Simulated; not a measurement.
# 1T-SnI2 monolayer in a perpendicular field

Aim: how the 1T-SnI2 monolayer screens a field along its normal, and what the field does to its bands. A positive field points along +c.

Calculated with an electronic-structure code; plane-wave DFT, PBE-D3(BJ), built-in PAW (set soft_1); PAW set soft_1.

## 1. Starting point

The cell holds 3 atoms: 2 I and 1 Sn. Its edges and angles: a = 4.590 Å, b = 4.590 Å, c = 34.589 Å, α = 90.0°, β = 90.0°, γ = 120.0°. Vacuum lies along c.

## 2. Relaxation

The starting cell is a guess, so the in-plane lattice and the atoms are relaxed first, with the slab cut off from its images along the normal.

File input.yaml:

```yaml
crystal:
  lattice:
    - [4.59, 0.0, 0.0]
    - [-2.295, 3.9750566034, 0.0]
    - [0.0, 0.0, 34.5888543835]
  atoms:
    - { symbol: I, position: [0.6666666667, 0.3333333333, 0.4741411733] }
    - { symbol: Sn, position: [0.0, 0.0, 0.5] }
    - { symbol: I, position: [0.3333333333, 0.6666666667, 0.5258588267] }
  periodic: [true, true, false]
kpoints:
  mp_grid: { grid: [12, 12, 1] }
hamiltonian:
  xc: pbe
  dispersion: d3bj
  pseudopotentials: { kind: paw, paw: { folder: soft_1 } }
scf:
  occupations: { method: fermi_dirac, width: 0.05 }
  convergence: { dr2_threshold: 1.0e-09 }
relax:
  f_tol: 0.004
  max_steps: 90
  cell: {}
output:
  write_potential: true
  write_density: true
  volumetric_format: npy
```

Started as:

```console
> dft run input.yaml --threads 2 --pin off --max-ram 3072MiB --backend cpu --events-out ev --progress --plain --runs-dir out
```

Then come: single point, field 0; atoms held, field 0.1 V/Å; atoms held, field -0.1 V/Å; response, atoms held. Settings of the main run: cutoff 420 eV, 12×12×1 k-mesh, smearing width 0.02585 eV, 1 layers, stack 1T-SnI2 monolayer, PAW set soft 1.

Before running: what should come out for the gap without field; and equivalent conductor thickness, atoms held?

The induced dipole equals that of a perfect conductor 5.77 Å thick, while the outer atoms lie 3.76 Å apart; an out-of-plane ε follows only once a thickness t is chosen, by 1 − 1/ε = 5.77 Å / t. The gap stays within 0.01 eV of 2.09 eV over the fields run, up to 0.1 V/Å in size. Semilocal functionals give gaps that are too small, and excitons are not included.

| Property | Result |
| --- | --- |
| gap without field | 2.09 eV |
| ionisation energy, upper face | 5.83 eV |
| electron affinity, upper face | 3.75 eV |
| equivalent conductor thickness, atoms held | 5.77 Å |

Spin-orbit coupling is left out, which matters for the bands of elements this heavy.

Measured cost of this study's runs, whether or not they are used above (PBE-D3(BJ), SnI2, 3 atoms, k-mesh 12×12×1, cutoff 420 eV), all on 2 threads of Arm Neoverse V1, shared host:

| run | runs | wall time |
| --- | --- | --- |
| cell relaxation | 1 | 1.9 min |
| SCF, bands and DOS | 1 | 24 s |
| SCF and bands | 2 | 25 s each |

[Logs are printed without paths, hosts, clocks, repeated set-up lines and the standing remarks that a program may print on its own settings, such as how far it seeks lower states.]

[Hosts, paths, dates, database ids (printed as entryN), source tags and the programs' standing remarks are cut or masked in the printed files.]

[Maps of the electrostatic potential energy from the program leave out the sawtooth potential of an applied field or a dipole correction, so their vacuum need not be flat; planar profiles and work functions include it.]
